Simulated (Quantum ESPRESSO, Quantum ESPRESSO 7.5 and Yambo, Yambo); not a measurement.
## How the form of the self-energy moves the gap of HfS2 (1T monolayer)

How much does the gap of HfS2 (1T monolayer) depend on the approximation to the self-energy?

Program: Quantum ESPRESSO 7.5 and Yambo 5.3.0. Level of theory: PBE and many-body steps on it, plane waves. Results are calculated unless marked as measured.

## 1. Starting point

The cell holds 3 atoms: 1 Hf and 2 S. Cell: a = 3.650 Å, b = 3.650 Å, c = 16.000 Å, α = 90.0°, β = 90.0°, γ = 120.0°. Vacuum lies along c.

As a file:

```cif
data_structure
_symmetry_space_group_name_H-M 'P 1'
_symmetry_Int_Tables_number 1
_cell_length_a 3.6503
_cell_length_b 3.6503
_cell_length_c 16.0000
_cell_angle_alpha 90.000
_cell_angle_beta 90.000
_cell_angle_gamma 120.000
_cell_volume 184.64
loop_
_atom_site_label
_atom_site_type_symbol
_atom_site_fract_x
_atom_site_fract_y
_atom_site_fract_z
_atom_site_occupancy
Hf1 Hf 0.00000 0.00000 0.50000 1
S2 S 0.33333 0.66667 0.59032 1
S3 S 0.66667 0.33333 0.40968 1
```

The structure was relaxed with PBE. The runs that relaxed it are not among those shown. Spin-orbit coupling is left out unless a step names it.

## 2. Empty states on the mesh, 6×6×1 mesh, 257 bands

This step: Quantum ESPRESSO 7.5; DFT, PBE, plane waves, norm-conserving pseudopotentials.

The sums over transitions need many empty states on a uniform mesh; this step solves for them.

pw.in

```
&control
  calculation = 'nscf'
  prefix = 'x'
  outdir = 'o'
  pseudo_dir = 'pseudo'
/
&system
  ibrav = 0
  nat = 3
  ntyp = 2
  ecutwfc = 50.0
  nbnd = 257
  force_symmorphic = .true.
/
&electrons
  conv_thr = 1e-9
  electron_maxstep = 80
  diago_full_acc = .true.
  diago_thr_init = 5e-6
/
ATOMIC_SPECIES
  Hf 178.49 Hf.upf
  S 32.06 S.upf
CELL_PARAMETERS angstrom
  3.6503294303 -0.0000000001 0.0000000000
  -1.8251647151 3.1612780188 0.0000000000
  0.0000000000 0.0000000000 16.0000000000
ATOMIC_POSITIONS crystal
  Hf 0.0000000000 0.0000000000 0.5000000000
  S 0.3333333333 0.6666666667 0.5903235816
  S 0.6666666667 0.3333333333 0.4096764184
K_POINTS automatic
  6 6 1 0 0 0
```

Started as:

```console
$ OMP_NUM_THREADS=1 mpirun -n 8 pw.x -nk 4 -in pw.in > pw.out
```

Log:

```text
Program PWSCF v.7.5 starts

     This program is part of the open-source Quantum ESPRESSO suite
     for quantum simulation of materials; please cite
         "P. Giannozzi et al., J. Phys.:Condens. Matter 21 395502 (2009);
         "P. Giannozzi et al., J. Phys.:Condens. Matter 29 465901 (2017);
         "P. Giannozzi et al., J. Chem. Phys. 152 154105 (2020);
     in publications or presentations arising from this work. More details at

     Atomic positions and unit cell read from directory:
     o/x.save/

     Message from routine setup:
[...]
67.6201

          k = 0.0000 0.3849 0.0000 (  7430 PWs)   bands (ev):

[...]
26.8068  27.5051  27.5761  27.7131  27.9135  28.4382  28.8741  29.1192
     [... 21 further rows ...]
    66.8913  67.1007  67.2109  67.4384  67.5382  67.7550  67.7821  68.0003
    68.2384

          k =-0.0000-0.5774 0.0000 (  7426 PWs)   bands (ev):

     [... further k-points ...]

     highest occupied, lowest unoccupied level (ev):    -1.4963   -0.1634

     XML data file, pseudopotentials, collected wavefunctions

=------------------------------------------------------------------------------=
   JOB DONE.
=------------------------------------------------------------------------------=
```

The job ended after 20 s (8 MPI ranks of Intel Xeon Platinum 8488C (Sapphire Rapids), shared host; peak memory 1.2 GiB).

Numbers from this step:

```
gap                                                           : 1.333 eV
k of the valence top                                          : 0, 0, 0
k of the conduction bottom                                    : 0, -0.5, 0
least direct gap                                              : 2.101 eV
k points computed                                             : 7
lowest point of the top converged band, above the valence top : 68.4268 eV
```

On this mesh the gap is 1.333 eV.

The density comes from a self-consistent run that is not shown.

## 3. Conversion and set-up

This step: Yambo 5.3.0; conversion and set-up on PBE, plane waves, norm-conserving pseudopotentials.

The states are converted to the many-body program's format and the q mesh is built.

Started as:

```console
$ (cd o/x.save; p2y > p2y.log; mv SAVE ../..); yambo > setup.log
```

Log:

```text
 Yambo, version 5.3.0

 [02] CORE Variables Setup
 =========================

  [02.01] Unit cells
  ==================

  Cell kind             :  HCP
  Atoms in the cell     :  Hf  S
  number of Hf atoms    :  1
  number of S  atoms    :  2

  List of atomic masses
  Mass of Hf    :  178.4900
  Mass of S     :  32.06000

  List of atomic coordinates    : [cc]
  Hf1       :   0.00000   0.00000  15.11781  order 1
  S1       : -0.28192E-09   3.9826       17.849      order 2
  S2       :   3.44906   1.99132  12.38682  order 3

[...]
BZ  Q-points                                      :   36

 K/Q-points units:
 rlu = crystal or reduced units; cc = cartesian coordinates; iku = interal k-units

 Q [1]          [rlu]:  0.000000  0.000000  0.000000
 Q [2]          [rlu]:  0.35671E-17  0.16667       0.0000
 Q [3]          [rlu]:  0.71342E-17  0.33333       0.0000
 Q [4]          [rlu]: -0.10701E-16 -0.50000       0.0000
 Q [5]          [rlu]:  0.166667  0.166667  0.000000
 Q [6]          [rlu]:  0.166667  0.333333  0.000000
 Q [7]          [rlu]:  0.333333  0.333333  0.000000

  [03.01] X indexes
  =================

   [03.01.01] Sigma indexes
   ========================

 [06] Game Over & Game summary
```

## 4. G0W0, Godby-Needs plasmon pole

Now the one-shot GW correction: screening in the RPA, then the self-energy of the levels asked for.

This step: G0W0 on PBE, plane waves, norm-conserving pseudopotentials.

gw2.in

```
HF_and_locXC
gw0
dyson
ppa
em1d
rim_cut
rim_w
RandQpts= 3000000
RandGvec= 100 RL
CUTGeo= "slab z"
RandGvecW= 9 RL
EXXRLvcs= 50 Ry
VXCRLvcs= 200 Ry
Chimod= "HARTREE"
% BndsRnXp
 1 | 126 |
%
NGsBlkXp= 9.5 Ry
% LongDrXp
 1 | 1 | 0 |
%
% GbndRnge
 1 | 126 |
%
DysSolver= "n"
ExtendOut
PPAPntXp= 27.21138 eV
% QPkrange
 1 | 1 | 11 | 14 |
 4 | 4 | 11 | 14 |
%
```

Started as:

```console
$ OMP_NUM_THREADS=1 mpirun -n 8 yambo -F gw2.in -J gw2 -C gw2 > gw2.log
```

Log:

```text
 Yambo, version 5.3.0

 [02] CORE Variables Setup
 =========================

  [... cell, symmetries and grids as in the set-up ...]

  [02.05] Energies & Occupations
  ==============================

  [X] === General ===
  [X] Electronic Temperature                        :  0.000000  0.000000 [eV K]
  [X] Bosonic    Temperature                        :  0.000000  0.000000 [eV K]
  [X] Finite Temperature mode                       : no
  [X] El. density                                   :  0.12999E+24 [cm-3]
  [X] Fermi Level                                   : -1.496263 [eV]

  [X] === Gaps and Widths ===
  [X] Conduction Band Min                           :  1.332887 [eV]
  [X] Valence Band Max                              :  0.000000 [eV]
  [X] Filled Bands                                  :  12
  [X] Empty Bands                                   :   13  257
  [X] Direct Gap                                    :  2.101184 [eV]
  [X] Direct Gap localized at k                     :  1
  [X] Indirect Gap                                  :  1.332887 [eV]
  [X] Indirect Gap between kpts                     :   1   4
  [X] Last valence band width                       :  1.727569 [eV]
  [X] 1st conduction band width                     :  1.477393 [eV]

 [03] Transferred momenta grid and indexing
 ==========================================

 IBZ Q-points                                      :   7
 BZ  Q-points                                      :   36

 K/Q-points units:
 rlu = crystal or reduced units; cc = cartesian coordinates; iku = interal k-units

 Q [1]          [rlu]:  0.000000  0.000000  0.000000
 Q [2]          [rlu]:  0.35671E-17  0.16667       0.0000
 Q [3]          [rlu]:  0.71342E-17  0.33333       0.0000
 Q [4]          [rlu]: -0.10701E-16 -0.50000       0.0000
 Q [5]          [rlu]:  0.166667  0.166667  0.000000
 Q [6]          [rlu]:  0.166667  0.333333  0.000000
 Q [7]          [rlu]:  0.333333  0.333333  0.000000

 [04] Coloumb potential Random Integration (RIM)
 ===============================================

 Performing RIM of v_slab

  [04.01] RIM initialization
  ==========================

  * Diagonal components only detected *

  8 x (sBL volume)        :  0.044240 [a.u.]
  sBZ random points       :  3000000
  Points outside the sBZ  :  24000829
  RL volume               :  0.199080 [a.u.]
  Integrated volume       :  0.199073 [a.u.]

  [04.02] RIM integrals
  =====================

  Gamma point sphere radius             :  0.041160 [a.u.]
  Points outside the sphere             :  2398884
  [Int_sBZ(q=0) 1/q^2]*(Vol_sBZ)^(-1/3) =:  7.559470
                                 should be <:  7.795600

  Summary of Coulomb integrals for non-metallic bands |Q|[au] RIM/Bare

  Q [1] 0.100000E-4 0.969710 * Q [2] 0.175294 1.032712
  Q [5] 0.303618 1.033713 * Q [3] 0.350588 1.028971
  Q [6] 0.463784 1.019050 * Q [4] 0.525882 1.015266
  Q [7] 0.607236 1.011534
  Non-periodic chartesian directions : none
  Optical renormalization            :  30.23562 [au]
  Polarizability dimension           : length

 [05] Coloumb potential CutOffslab
 =================================

 Cut directionsZ
 Slab Cutoff:Z
 Symmetry test passed : yes

 [06] Dipoles
 ============

  [06.01] Setup: observables and procedures
  =========================================

  [WARNING] [x,Vnl] slows the Dipoles computation. To neglect it rename the ns.kb_pp file

 [07] Dynamic Dielectric Matrix (PPA)
 ====================================

 [SLK-Inversion]  Pools        :  2
 [SLK-Inversion]  BLACS grid   :  2  2

 [WR./gw2//ndb.pp]---------------------------------------------------------------
  Brillouin Zone Q/K grids (IBZ/BZ)                :    7   36    7   36
  RL vectors                                       :   9439 [WF]
  Coulomb cutoff potential                         : slab z
  Electronic Temperature                           :  0.000000 [K]
  Bosonic    Temperature                           :  0.000000 [K]
[...]
X poles                                          :  100.0000 [o/o]
  RL vectors in the sum                            :   9439
  [r,Vnl] included                                 : yes
  Field direction                                  :  0.707107E-5  0.707107E-5   0.00000
  BZ energy Double Grid                            : no
  BZ energy DbGd points                            : 0
  BZ Q point size factor                           : -1.000000
  X Optical Averaged directions                    : none

 [08] Local Exchange-Correlation + Non-Local Fock
 ================================================

 [VXC] Plane waves :   59441
 [EXS] Plane waves :   7467

 QP @ state[ 1 ] K range:  1  1
 QP @ state[ 1 ] b range:  11  14
 QP @ state[ 2 ] K range:   4   4
 QP @ state[ 2 ] b range:  11  14

 [xc] Functional : Perdew, Burke & Ernzerhof(X)+Perdew, Burke & Ernzerhof(C)
 [xc] LIBXC used to calculate xc functional
  PP Number of Atomic Species                      :  2
  NLCC RL compoments                               :   59441
  PP Number of Atomic Species                      :  2
  NLCC RL compoments                               :   59441

 [xc] E_xc :  -10.51401 [Ha]
      E_xc :  -21.02801 [Ry]

  Local XC kind (lXC) : Perdew, Burke & Ernzerhof(X)+Perdew, Burke & Ernzerhof(C)
  Non-Local XC kind (nlXC) : Hartree-Fock

  Corrections @ K [1] :  [eV]
 <11|nlXC|11> = -16.01722 -0.73214E-17 <11|lXC|11> = -13.59105  0.000000
 <12|nlXC|12> = -16.01722 -0.73292E-17 <12|lXC|12> = -13.59105  0.000000
 <13|nlXC|13> = -7.920580  0.79912E-18 <13|lXC|13> = -13.30905  0.000000
 <14|nlXC|14> = -7.920568  0.69955E-18 <14|lXC|14> = -13.30905  0.000000

  Corrections @ K [4] :  [eV]
 <11|nlXC|11> = -15.81044 -0.70684E-17 <11|lXC|11> = -12.60746  0.94408E-16
 <12|nlXC|12> = -16.18597 -0.10485E-16 <12|lXC|12> = -13.17999  0.000000
 <13|nlXC|13> = -7.897367 -0.25532E-17 <13|lXC|13> = -12.36547  0.23602E-16
 <14|nlXC|14> = -7.929103 -0.15080E-17 <14|lXC|14> = -14.59207  0.18882E-15

 [09] Dyson equation: Newton solver
 ==================================

  [09.01] RIM-W interpolation
  ===========================

  [WARNING] RIM-W works only for 2D semiconductors with slab cutoff
  Found compatible q grid: 2D
  q_min[ 1 ]:  0.16667      0.26701E-11   0.0000     [rlu]
   0.166667  0.083333  0.000000 [iku]
  q_min[ 2 ]:  0.35671E-17  0.16667       0.0000     [rlu]
   0.52721E-11  0.16667       0.0000     [iku]
  G-vectors :   9
  G-vectors loaded:   63
  Number of interpolated frequencies:  2

  Evaluating coefficients q = 0
  Evaluating coefficients q = 0

  [09.02] RIM-W integrals
  =======================

  8 x (sBL volume)        :  0.044240 [a.u.]
  sBZ random points       :  3000000
  Points outside the sBZ  :  24000829
  RL volume               :  0.199080 [a.u.]
  Integrated volume       :  0.199073 [a.u.]

  [09.03] RIM integrals
  =====================

  Comparison between head Wc = W - v averages: < Wc > [au] RIM-W/RIM

   < -Wc [Q = 1] > 0.316629E-1 0.367615E-4 * < -Wc [Q = 2] > 0.004667 0.004481
   < -Wc [Q = 3] > 0.840602E-3 0.823819E-3 * < -Wc [Q = 4] > 0.288636E-3 0.285666E-3
   < -Wc [Q = 5] > 0.001223 0.001193 * < -Wc [Q = 6] > 0.405149E-3 0.400464E-3
   < -Wc [Q = 7] > 0.195718E-3 0.194378E-3

  Comparison between head Wc = W - v averages: < Wc > [au] RIM-W/RIM

   < -Wc [G = 1,G`=0] > 0.316629E-1 0.367615E-4 * < -Wc [G = 2,G`=0] >-0.002128 0.000000
   < -Wc [G = 3,G`=0] >-0.002128 0.000000 * < -Wc [G = 4,G`=0] > 0.507437E-4  0.00000
   < -Wc [G = 5,G`=0] > 0.507637E-4  0.00000 * < -Wc [G = 6,G`=0] > 0.114472E-3  0.00000
   < -Wc [G = 7,G`=0] > 0.114437E-3  0.00000 * < -Wc [G = 8,G`=0] >-0.331040E-4  0.00000
   < -Wc [G = 9,G`=0] >-0.330978E-4  0.00000

 [10] G0W0 (W PPA)
 =================

 [  GW  ] Bands range     :    1  126
 [GW/PPA] G damping       :  0.100000 [eV]

 QP @ state[ 1 ] K range:  1  1
 QP @ state[ 1 ] b range:  11  14
 QP @ state[ 2 ] K range:   4   4
 QP @ state[ 2 ] b range:  11  14

  Sc/G bands                                       :    1  126
  Sc/G damping                                     :  0.100000 ev
  Sc bands terminator                              : no
  Sx RL components                                 :   7467

  QP @ state[ 1 ] K range                          :  1  1
  QP @ state[ 1 ] b range                          :  11  14
  QP @ state[ 2 ] K range                          :   4   4
  QP @ state[ 2 ] b range                          :  11  14
  GF energies kind                                 : Perdew, Burke & Ernzerhof(X)+Perdew, Burke & Ernzerhof(C)
  GF WF`s kind                                     : Perdew, Burke & Ernzerhof(X)+Perdew, Burke & Ernzerhof(C)
  Xs energies kind                                 : Perdew, Burke & Ernzerhof(X)+Perdew, Burke & Ernzerhof(C)
  Xs WF`s kind                                     : Perdew, Burke & Ernzerhof(X)+Perdew, Burke & Ernzerhof(C)

 [14] Game Over & Game summary
```

This step gave:

```yaml
g0w0_gap_on_the_points_computed: 2.977 eV
starting_gap_on_the_mesh: 1.333 eV
k_of_the_valence_top: 0, 0, 0
k_of_the_conduction_bottom: 0, -0.5, 0
least_direct_g0w0_gap_on_the_computed_points: 3.992 eV
z_at_the_valence_top: 0.7572
z_at_the_conduction_bottom: 0.7725
```

The gap on the mesh goes from 1.33 eV to 2.98 eV, a correction of +1.64 eV.

(Part 1 of 2 ends here.)

[Paths, hosts, dates, memory and timing lines, banners, echoed tables and standing remarks are left out of the program output.]

[Logs are printed without paths, hosts, clocks, repeated set-up lines and the standing remarks that a program may print on its own settings, such as how far it seeks lower states.]

[Runs of the session that timed out or met a known fault of the program may be left out.]

[Hosts, paths, dates, database ids (printed as entryN), source tags and the programs' standing remarks are cut or masked in the printed files.]
